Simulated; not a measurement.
# SrNiPt in the AlB2 type: phonon-mediated transition temperature, part 2 of 2

What Tc do the phonons of SrNiPt in the AlB2 type give, and how does it depend on μ*? The cell shown first is a relaxed one, from steps not shown here.

DFT PBE, scalar-relativistic, plane waves, PAW; PAW set soft_1.

So far, log mean phonon energy ħω_log (meV): step 2 (electron–phonon run: q 3×3×2, k 6×6×6, scattering 12×12×8) 14.9.

The structure was built from a prototype and need not be the compound's stable phase.

### 3. Electron–phonon run: scattering mesh 18×18×12

The next rung changes the scattering mesh, which samples the Fermi surface.

input.yaml

```yaml
crystal:
  lattice:
    - [4.1878580685, 0.0, 0.0]
    - [-2.0939290342, 3.6267914748, 0.0]
    - [0.0, 0.0, 4.3771918352]
  atoms:
    - { symbol: Sr, position: [0.0, 0.0, 0.0] }
    - { symbol: Pt, position: [0.3333333333, 0.6666666667, 0.5] }
    - { symbol: Ni, position: [0.6666666667, 0.3333333333, 0.5] }
kpoints:
  mp_grid: { grid: [6, 6, 6] }
hamiltonian:
  xc: pbe
  pseudopotentials: { kind: paw, paw: { folder: soft_1 } }
scf:
  occupations: { method: methfessel_paxton, width: 0.2 }
output:
  eigenvalues: true
phonons:
  method: dfpt
  qmesh: [3, 3, 2]
  temperatures: { t_max: 1000, t_step: 50 }
  qpath:
    path:
      - [[0.0, 0.0, 0.0], [0.5, 0.0, 0.0], [0.33333333, 0.33333333, 0.0], [0.0, 0.0, 0.0], [0.0, 0.0, 0.5], [0.5, 0.0, 0.5], [0.33333333, 0.33333333, 0.5], [0.0, 0.0, 0.5]]
      - [[0.5, 0.0, 0.5], [0.5, 0.0, 0.0]]
      - [[0.33333333, 0.33333333, 0.5], [0.33333333, 0.33333333, 0.0]]
    npoints: 10
  electrical_resistivity:
    mesh: [18, 18, 12]
    temperatures: [20.0, 50.0, 77.0, 100.0, 150.0, 200.0, 300.0, 400.0, 600.0, 800.0]
  superconductivity: { mesh: [18, 18, 12] }
```

On the command line:

```console
$ dft run input.yaml --threads 4 --pin off --max-ram 12288MiB --backend cpu --events-out ev --progress --plain --runs-dir out
```

Numbers of over 12 decimals in the logs are rounded to 6 here.

Output:

```text
[...]
Crystal: 3 atoms, lattice volume = 66.483 Å³
Basis set: ecut = 420 eV, 1281 PW (Γ), exchange–correlation on 60×60×60 points (8 copies of the dense FFT grid, shifted against one another)
Bands: 28, of which v1, the nominal top of the filled ones, is band 23 counted from 1 (22 counted from 0)
Symmetry: 12 space group operations
k-points: 28 of 216 (time reversal used)
[...]
SCF iter   1: F=—  HF=-21918.046292 eV  |F-HF|=—  |Δ(HF+E_count)|=         —  Δρ=2.54e-1  dr2=6.58e1  ethr=3.10e-3  ⟨swp⟩=6.6  Hψ=3920  notcnv=0
[...]
SCF iter  15: F=-21910.081007 eV  HF=-21910.081007 eV  |F-HF|=3.64e-12  |Δ(HF+E_count)|=    0.00e0  S|Δr|=    0.00e0  Δρ=7.71e-8  dr2=6.79e-12  ethr=1.00e-12  ⟨swp⟩=8.6  Hψ=3944  notcnv=0
SCF 1 converged in 15 iterations: F = -21910.081007 eV  dr2 = 6.79e-12
[...]
SCF iter  10: F=-21910.081007 eV  HF=-21910.081007 eV  |F-HF|=3.64e-12  |Δ(HF+E_count)|=  1.06e-10  S|Δr|=    0.00e0  Δρ=6.32e-8  dr2=1.77e-12  ethr=1.00e-12  ⟨swp⟩=2.7  Hψ=2631  notcnv=0
SCF 2 converged in 10 iterations: F = -21910.081007 eV  dr2 = 1.77e-12
[...]
NSCF: frozen V_eff on 28 k-points
[...]
SCF iter   1: F=—  HF=-21918.046292 eV  |F-HF|=—  |Δ(HF+E_count)|=         —  Δρ=2.54e-1  dr2=6.58e1  ethr=3.10e-3  ⟨swp⟩=6.6  Hψ=3920  notcnv=0
[...]
SCF iter  15: F=-21910.081007 eV  HF=-21910.081007 eV  |F-HF|=7.28e-12  |Δ(HF+E_count)|=    0.00e0  S|Δr|=    0.00e0  Δρ=7.69e-8  dr2=6.76e-12  ethr=1.00e-12  ⟨swp⟩=3.0  Hψ=1873  notcnv=0
SCF 3 converged in 15 iterations: F = -21910.081007 eV  dr2 = 6.76e-12
[...]
SCF converged after 15 iterations
[...]
Free energy (F): -21910.081007 eV
[...]
Internal energy: -21910.097458 eV  (E = F + TS)
E sigma→0 (E₀):  -21910.085120 eV
Entropy (-TS):   0.016451 eV (5.484 meV/atom)
Fermi energy:    11.662611 eV
[...]
--- Band table (eV; the first three rows and the last of 28) ---
  k-point 0: bands = [... 19 lower, 10.1707, 11.0725, 11.0934, 11.0934, 14.8923, 14.9539, 14.9594, 14.9594, ... 1 higher]
  k-point 1: bands = [... 19 lower, 10.1479, 11.1309, 11.1344, 11.1344, 13.2646, 15.2557, 15.2557, 15.9760, ... 1 higher]
  k-point 2: bands = [... 19 lower, 10.1144, 11.2071, 11.2097, 11.2097, 11.4619, 16.0313, 16.0313, 16.8673, ... 1 higher]
  k-point 27: bands = [... 19 lower, 10.8842, 11.0501, 11.5172, 11.6039, 12.1987, 13.2997, 13.5556, 13.8207, ... 1 higher]
[...]
ASR residual: 7.745e-5 → 0.000e0 eV/Å²; symmetrization residual: 8.191e-7 eV/Å²
  ASR residual per site (eV/Å²): 2.21e-5 1.81e-5 7.74e-5
  Γ frequencies (cm⁻¹): 0.00 0.00 0.00 97.35 97.35 119.38 148.74 249.92 249.92
--- Phonons (arbitrary-q DFPT): 6 irreducible q on the 3×3×2 mesh ---
[...]
interpolated dispersion: 93 rows × 9 modes
[...]
--- Electrical resistivity: potentials and phonons of a 3×3×2 supercell ---
[...]
at the Fermi level of each mesh (of a tensor a third of its trace):
[...]
18×18×12                     1.4572              1.8238    0.1168    0.1468          14.230
          9×9×6                     1.6434              1.7615    0.0747    0.1228          15.645
  resistivity on the deck's mesh, µΩ·cm:
[...]
20.00     1.7314e-1              no     1.8973e-1     1.8973e-1     1.3996e-1       3.0261e-1         1.8598e-1
     50.00      3.1685e0              no      3.2453e0      3.2453e0      3.0149e0        3.8272e0          3.1971e0
     77.00      7.3733e0              no      7.5962e0      7.5962e0      6.9274e0        8.2961e0          7.4265e0
    100.00      1.0802e1              no      1.1259e1      1.1259e1      9.8889e0        1.2111e1          1.0884e1
    150.00      1.5903e1              no      1.7051e1      1.7051e1      1.3607e1        1.9726e1          1.6099e1
    200.00      1.8148e1              no      1.9937e1      1.9937e1      1.4572e1        2.6502e1          1.8516e1
    300.00      1.9164e1              no      2.1784e1      2.1784e1      1.3925e1        3.9082e1          1.9879e1
    400.00      1.9166e1              no      2.2243e1      2.2243e1      1.3012e1        5.1798e1          2.0148e1
    600.00      1.9789e1              no      2.3394e1      2.3394e1      1.2577e1        7.8229e1          2.1132e1
    800.00      2.1728e1              no      2.5812e1      2.5812e1      1.3559e1        1.0161e2          2.3338e1
[...]
vibrations of 18 cells: unjudged by the run; compare a larger repeat
[...]
--- Superconductivity: potentials and phonons of a 3×3×2 supercell ---
           mesh         λ    ħω_log (meV)  μ* declared at (meV)
       18×18×12    0.1168          14.230               18.245
          9×9×6    0.0747          15.645               20.074
  λ by the species' shares of the modes' patterns: Sr 0.0335, Pt 0.0404, Ni 0.0428
[...]
0.08      0.000         0.000    none_found    none_found    none_found    none_found     none_found
      0.10      0.000         0.000    none_found    none_found    none_found    none_found     none_found
      0.12          -             -    none_found    none_found    none_found    none_found     none_found
      0.13          -             -    none_found    none_found    none_found    none_found     none_found
      0.14          -             -    none_found    none_found    none_found    none_found     none_found
      0.16          -             -    none_found    none_found    none_found    none_found     none_found
      0.20          -             -    none_found    none_found    none_found    none_found     none_found
  none_found: no transition down to 0.1 K
[...]
vibrations of 18 cells: unjudged by the run; compare a larger repeat
[...]
```

The job ended after 4.4 min (4 threads of Intel Xeon Platinum 8488C (Sapphire Rapids), shared host; peak memory 4.3 GiB; 17 min of CPU time).

Numbers from this step:

```yaml
resistivity_at_300_k: 19.16 μΩ cm, mean of the axes
coupling_constant_lambda: 0.1168
density_of_states_at_the_fermi_level: 1.457 states/eV a spin and cell
log_mean_phonon_energy_omega_log: 14.23 meV
transport_coupling_constant_lambda_tr: 0.1533, 0.1533, 0.1336 (xx, yy, zz)
drude_plasma_energy: 1.801, 1.801, 1.868 eV (xx, yy, zz)
resistivity_times_mean_free_path: 31.57, 31.57, 77.45 × 10⁻¹⁶ Ω m² (xx, yy, zz)
second_moment_phonon_energy_omega: 18.25 meV
```

An empty cell: under 1 mK by a formula, or no transition down to the floor of the Eliashberg search. Transition temperatures:

```csv
μ*,McMillan Tc (K),Allen–Dynes Tc (K)
0.08,-,-
0.1,-,-
0.12,-,-
0.13,-,-
0.14,-,-
0.16,-,-
0.2,-,-
```

Between step 2 and this run (scattering mesh 18×18×12) the value for the log mean phonon energy ħω_log moves from 14.9 meV to 14.2 meV (-5 %).

### 4. Resistivity: q 3×3×2, k 9×9×6, scattering 12×12×12

The next rung changes the k mesh of the density and its response; the scattering mesh, which samples the Fermi surface.

input.yaml, as its differences from that of step 3:

```diff
@@ -10,3 +10,3 @@
 kpoints:
-  mp_grid: { grid: [6, 6, 6] }
+  mp_grid: { grid: [9, 9, 6] }
 hamiltonian:
@@ -29,4 +29,4 @@
   electrical_resistivity:
-    mesh: [18, 18, 12]
+    mesh: [12, 12, 12]
     temperatures: [20.0, 50.0, 77.0, 100.0, 150.0, 200.0, 300.0, 400.0, 600.0, 800.0]
-  superconductivity: { mesh: [18, 18, 12] }
+  superconductivity: { mesh: [12, 12, 12] }
```

Output:

```text
[...]
Crystal: 3 atoms, lattice volume = 66.483 Å³
Basis set: ecut = 420 eV, 1281 PW (Γ), exchange–correlation on 60×60×60 points (8 copies of the dense FFT grid, shifted against one another)
Bands: 28, of which v1, the nominal top of the filled ones, is band 23 counted from 1 (22 counted from 0)
Symmetry: 12 space group operations
k-points: 48 of 486 (time reversal used)
[...]
SCF iter   1: F=—  HF=-21918.047621 eV  |F-HF|=—  |Δ(HF+E_count)|=         —  Δρ=2.55e-1  dr2=6.58e1  ethr=3.10e-3  ⟨swp⟩=6.8  Hψ=6782  notcnv=0
[...]
SCF iter  15: F=-21910.082899 eV  HF=-21910.082899 eV  |F-HF|=0.00e0  |Δ(HF+E_count)|=  1.46e-11  S|Δr|=    0.00e0  Δρ=7.68e-8  dr2=5.84e-12  ethr=1.00e-12  ⟨swp⟩=9.2  Hψ=7263  notcnv=0
SCF 1 converged in 15 iterations: F = -21910.082899 eV  dr2 = 5.84e-12
[...]
SCF iter  10: F=-21910.082899 eV  HF=-21910.082899 eV  |F-HF|=1.09e-11  |Δ(HF+E_count)|=  2.40e-10  S|Δr|=    0.00e0  Δρ=1.06e-7  dr2=4.43e-12  ethr=1.00e-12  ⟨swp⟩=2.9  Hψ=4809  notcnv=0
SCF 2 converged in 10 iterations: F = -21910.082899 eV  dr2 = 4.43e-12
[...]
WARN: eigensolver did not converge (k=17): 1 band(s) unlocked after 2 eigensolves, warm-restarted (20 sweeps on the last) at ethr=1.61e-12 eV (storage-precision floor; scheduled 1.00e-12 eV) (lowest unlocked band 27, counted from 0; max residual 1.31e-4 eV among the unlocked bands, 1.31e-4 eV over every band; other slots of this pass that fall short are told together in one closing line; warning suppressed until the next SCF loop or pass starts)
[...]
SCF iter   1: F=—  HF=-21918.047621 eV  |F-HF|=—  |Δ(HF+E_count)|=         —  Δρ=2.55e-1  dr2=6.58e1  ethr=3.10e-3  ⟨swp⟩=6.8  Hψ=6782  notcnv=0
[...]
SCF iter  15: F=-21910.082899 eV  HF=-21910.082899 eV  |F-HF|=3.64e-12  |Δ(HF+E_count)|=  1.46e-11  S|Δr|=    0.00e0  Δρ=7.63e-8  dr2=5.77e-12  ethr=1.00e-12  ⟨swp⟩=3.1  Hψ=3429  notcnv=0
SCF 3 converged in 15 iterations: F = -21910.082899 eV  dr2 = 5.77e-12
[...]
SCF converged after 15 iterations
[...]
Free energy (F): -21910.082899 eV
[...]
Internal energy: -21910.095848 eV  (E = F + TS)
E sigma→0 (E₀):  -21910.086136 eV
Entropy (-TS):   0.012949 eV (4.316 meV/atom)
Fermi energy:    11.652147 eV
[...]
--- Band table (eV; the first three rows and the last of 48) ---
  k-point 0: bands = [... 19 lower, 10.1584, 11.0631, 11.0838, 11.0838, 14.8898, 14.9541, 14.9564, 14.9564, ... 1 higher]
  k-point 1: bands = [... 19 lower, 10.1357, 11.1215, 11.1249, 11.1249, 13.2610, 15.2526, 15.2526, 15.9784, ... 1 higher]
  k-point 2: bands = [... 19 lower, 10.1022, 11.2002, 11.2002, 11.2006, 11.4547, 16.0279, 16.0279, 16.8712, ... 1 higher]
  k-point 47: bands = [... 19 lower, 10.8758, 11.0418, 11.5205, 11.5946, 12.1918, 13.3067, 13.5497, 13.8160, ... 1 higher]
[...]
ASR residual: 6.781e-5 → 0.000e0 eV/Å²; symmetrization residual: 7.564e-7 eV/Å²
  ASR residual per site (eV/Å²): 6.78e-5 2.57e-5 6.60e-5
  Γ frequencies (cm⁻¹): 0.00 0.00 0.00 97.44 97.44 119.33 149.91 250.35 250.35
--- Phonons (arbitrary-q DFPT): 6 irreducible q on the 3×3×2 mesh ---
[...]
interpolated dispersion: 93 rows × 9 modes
[...]
--- Electrical resistivity: potentials and phonons of a 3×3×2 supercell ---
[...]
at the Fermi level of each mesh (of a tensor a third of its trace):
[...]
12×12×12                     2.0014              1.7188    0.1133    0.1613          14.851
          6×6×6                     0.3596              1.7988    0.0427    0.0426          15.247
          3×3×3                     0.3634              1.9694    0.1224    0.1174          15.528
  resistivity on the deck's mesh, µΩ·cm:
[...]
20.00     1.3431e-1              no     1.5228e-1     1.5228e-1     9.8360e-2       2.5430e-1         1.4882e-1
     50.00      2.7834e0              no      3.0743e0      3.0743e0      2.2018e0        3.5524e0          2.7897e0
     77.00      6.7091e0              no      7.4501e0      7.4501e0      5.2272e0        8.0558e0          6.6920e0
    100.00      1.0050e1              no      1.1267e1      1.1267e1      7.6149e0        1.2113e1          1.0025e1
    150.00      1.5157e1              no      1.7353e1      1.7353e1      1.0766e1        2.0585e1          1.5202e1
    200.00      1.7347e1              no      2.0163e1      2.0163e1      1.1716e1        2.8390e1          1.7566e1
    300.00      1.8486e1              no      2.1848e1      2.1848e1      1.1761e1        4.3187e1          1.9078e1
    400.00      1.9137e1              no      2.2799e1      2.2799e1      1.1812e1        5.8040e1          2.0012e1
    600.00      2.1021e1              no      2.5149e1      2.5149e1      1.2764e1        8.6880e1          2.2274e1
    800.00      2.3733e1              no      2.8349e1      2.8349e1      1.4502e1        1.1086e2          2.5246e1
[...]
vibrations of 18 cells: unjudged by the run; compare a larger repeat
[...]
--- Superconductivity: potentials and phonons of a 3×3×2 supercell ---
           mesh         λ    ħω_log (meV)  μ* declared at (meV)
       12×12×12    0.1133          14.851               19.043
          6×6×6    0.0427          15.247               19.579
          3×3×3    0.1224          15.528               20.542
  λ by the species' shares of the modes' patterns: Sr 0.0296, Pt 0.0379, Ni 0.0458
[...]
0.08      0.000         0.000    none_found    none_found    none_found    none_found     none_found
      0.10      0.000         0.000    none_found    none_found    none_found    none_found     none_found
      0.12          -             -    none_found    none_found    none_found    none_found     none_found
      0.13          -             -    none_found    none_found    none_found    none_found     none_found
      0.14          -             -    none_found    none_found    none_found    none_found     none_found
      0.16          -             -    none_found    none_found    none_found    none_found     none_found
      0.20          -             -    none_found    none_found    none_found    none_found     none_found
  none_found: no transition down to 0.1 K
[...]
vibrations of 18 cells: unjudged by the run; compare a larger repeat
[...]
```

The job ended after 5.2 min (4 threads; peak memory 4.4 GiB).

This step gave:

* zero point energy: 0.07315 eV/cell
* highest frequency, solved or plainly interpolated: 256.8 cm⁻¹
* Debye temperature (second moment): 272 K
* resistivity at 300 K: 18.49 μΩ cm, mean of the axes
* coupling constant λ: 0.1133
* density of states at the Fermi level: 2.001 states/eV a spin and cell
* log mean phonon energy ħω_log: 14.85 meV
* transport coupling constant λ_tr: 0.1667, 0.1667, 0.1506 (xx, yy, zz)
* Drude plasma energy: 1.596, 1.596, 1.941 eV (xx, yy, zz)
* resistivity times mean free path: 40.68, 40.68, 64.95 × 10⁻¹⁶ Ω m² (xx, yy, zz)
* second-moment phonon energy ħω₂: 19.04 meV

An empty cell: under 1 mK by a formula, or no transition down to the floor of the Eliashberg search. Transition temperatures:

| μ* | McMillan Tc (K) | Allen–Dynes Tc (K) |
| --- | --- | --- |
| 0.08 | - | - |
| 0.1 | - | - |
| 0.12 | - | - |
| 0.13 | - | - |
| 0.14 | - | - |
| 0.16 | - | - |
| 0.2 | - | - |

The Eliashberg function α²F has structure finer than the step of the table below, so its rows give means over 1 meV, whole bins alone (the curve runs from 0.124 to 31.7 meV). Peaks (meV: height): α²F 8.6: 0.106, 14.8: 0.177, 18.5: 0.351; α²F tr 8.1: 0.181, 14.0: 0.123, 15.8: 0.150, 16.5: 0.271, 18.5: 0.142, 27.5: 0.194, 31.2: 0.246.

Eliashberg function α²F against phonon energy; means over each step:

| phonon energy (meV) | α²F | α²F tr |
| --- | --- | --- |
| 1 | 2.6e-5 | 6.7e-6 |
| 2 | 5.1e-4 | 2.9e-4 |
| 3 | 0.00221 | 0.00127 |
| 4 | 0.00372 | 0.00228 |
| 5 | 0.00449 | 0.00252 |
| 6 | 0.00486 | 0.00258 |
| 7 | 0.00476 | 0.00304 |
| 8 | 0.0463 | 0.106 |
| 9 | 0.0247 | 0.0305 |
| 10 | 0.00535 | 0.0109 |
| 11 | 0.0173 | 0.0190 |
| 12 | 0.0287 | 0.0647 |
| 13 | 0.0183 | 0.0391 |
| 14 | 0.0356 | 0.0983 |
| 15 | 0.106 | 0.0753 |
| 16 | 0.0899 | 0.137 |
| 17 | 0.0286 | 0.0812 |
| 18 | 0.0992 | 0.0593 |
| 19 | 0.0478 | 0.0196 |
| 20 | 0 | 0 |
| 21 | 0 | 0 |
| 22 | 0 | 0 |
| 23 | 0 | 0 |
| 24 | 0 | 0 |
| 25 | 0 | 0 |
| 26 | 0.00219 | 0.0102 |
| 27 | 0.0302 | 0.149 |
| 28 | 0.0274 | 0.145 |
| 29 | 0.00870 | 0.0547 |
| 30 | 0.00596 | 0.0239 |
| 31 | 0.143 | 0.173 |

The Eliashberg function α²F has structure finer than the step of the table below, so its rows give means over 1 meV, whole bins alone (the curve runs from 0.124 to 31.7 meV). Peaks (meV: height): α²F 8.6: 0.106, 14.8: 0.177, 18.5: 0.351; Sr 13.8: 0.0324, 14.8: 0.0914, 15.8: 0.045, 18.5: 0.0885; Pt 8.6: 0.101, 14.8: 0.0688; Ni 18.5: 0.256.

Eliashberg function α²F against phonon energy; means over each step:

```
phonon energy (meV)      α²F       Sr       Pt       Ni
                  1   2.6e-5        0   6.7e-6        0
                  2   5.1e-4   1.1e-4   2.9e-4   7.7e-5
                  3  0.00221   5.3e-4  0.00129   3.6e-4
                  4  0.00372   8.7e-4  0.00220   6.2e-4
                  5  0.00449   9.8e-4  0.00276   7.5e-4
                  6  0.00486   8.9e-4  0.00314   8.0e-4
                  7  0.00476   7.2e-4  0.00329   7.5e-4
                  8   0.0463  0.00494   0.0400  0.00138
                  9   0.0247  0.00118   0.0227   8.0e-4
                 10  0.00535   4.7e-4  0.00405   8.2e-4
                 11   0.0173  0.00279   0.0118  0.00274
                 12   0.0287   0.0194  0.00567  0.00363
                 13   0.0183   0.0126  0.00333  0.00233
                 14   0.0356   0.0252  0.00625  0.00408
                 15    0.106   0.0535   0.0358   0.0167
                 16   0.0899   0.0352   0.0203   0.0344
                 17   0.0286  0.00883  0.00472   0.0151
                 18   0.0992   0.0262  0.00171   0.0713
                 19   0.0478   0.0121   8.4e-4   0.0349
                 20        0        0        0        0
                 21        0        0        0        0
                 22        0        0        0        0
                 23        0        0        0        0
                 24        0        0        0        0
                 25        0        0        0        0
                 26  0.00219   1.8e-5   3.8e-5  0.00214
                 27   0.0302   3.2e-4  0.00131   0.0285
                 28   0.0274   2.3e-4  0.00198   0.0252
                 29  0.00870   5.8e-5   8.4e-4  0.00779
                 30  0.00596   2.7e-6  0.00114  0.00479
                 31    0.143   4.3e-4   0.0273    0.115
```

### 5. Results

| Quantity | Value |
| --- | --- |
| meshes | q 3×3×2, k 9×9×6, scattering 12×12×12 |
| coupling constant λ | 0.113 |
| log mean phonon energy ħω_log | 14.8 meV |

**Reading.** In the last run (PBE, q 3×3×2, k 9×9×6, scattering 12×12×12), with λ = 0.11 and ħω_log = 14.8 meV, Tc at μ* = 0.13 is under 1 mK by the formulas. In that run Allen and Dynes's formula gives no transition above 0.05 K at μ* = 0.10 or more. By the run's own test λ is not converged in the fine mesh: it moves by 62 % between the two finest. The run's transport test calls it not converged in the mesh; ρ(300 K) moves by 31 % in the component that moves most. The runs are not spin-polarised; where the real material orders magnetically, these values do not describe it. Over the runs, λ takes the values 0.0896, 0.117 and 0.113, in the order shown. No spin–orbit coupling, which matters for Pt. The structure is a hand-built model. The compound is a prototype filled by a generator; whether it can be made, and whether it orders so, was not tested. μ* is a typed number, phonons are harmonic, and spin fluctuations are left out; with λ this near or under μ*(1 + 0.62 λ), the formulas give Tc only to its order of magnitude, or none.

[Logs are printed without paths, hosts, clocks, repeated set-up lines and the standing remarks that a program may print on its own settings, such as how far it seeks lower states.]

[Hosts, paths, dates, database ids (printed as entryN), source tags and the programs' standing remarks are cut or masked in the printed files.]
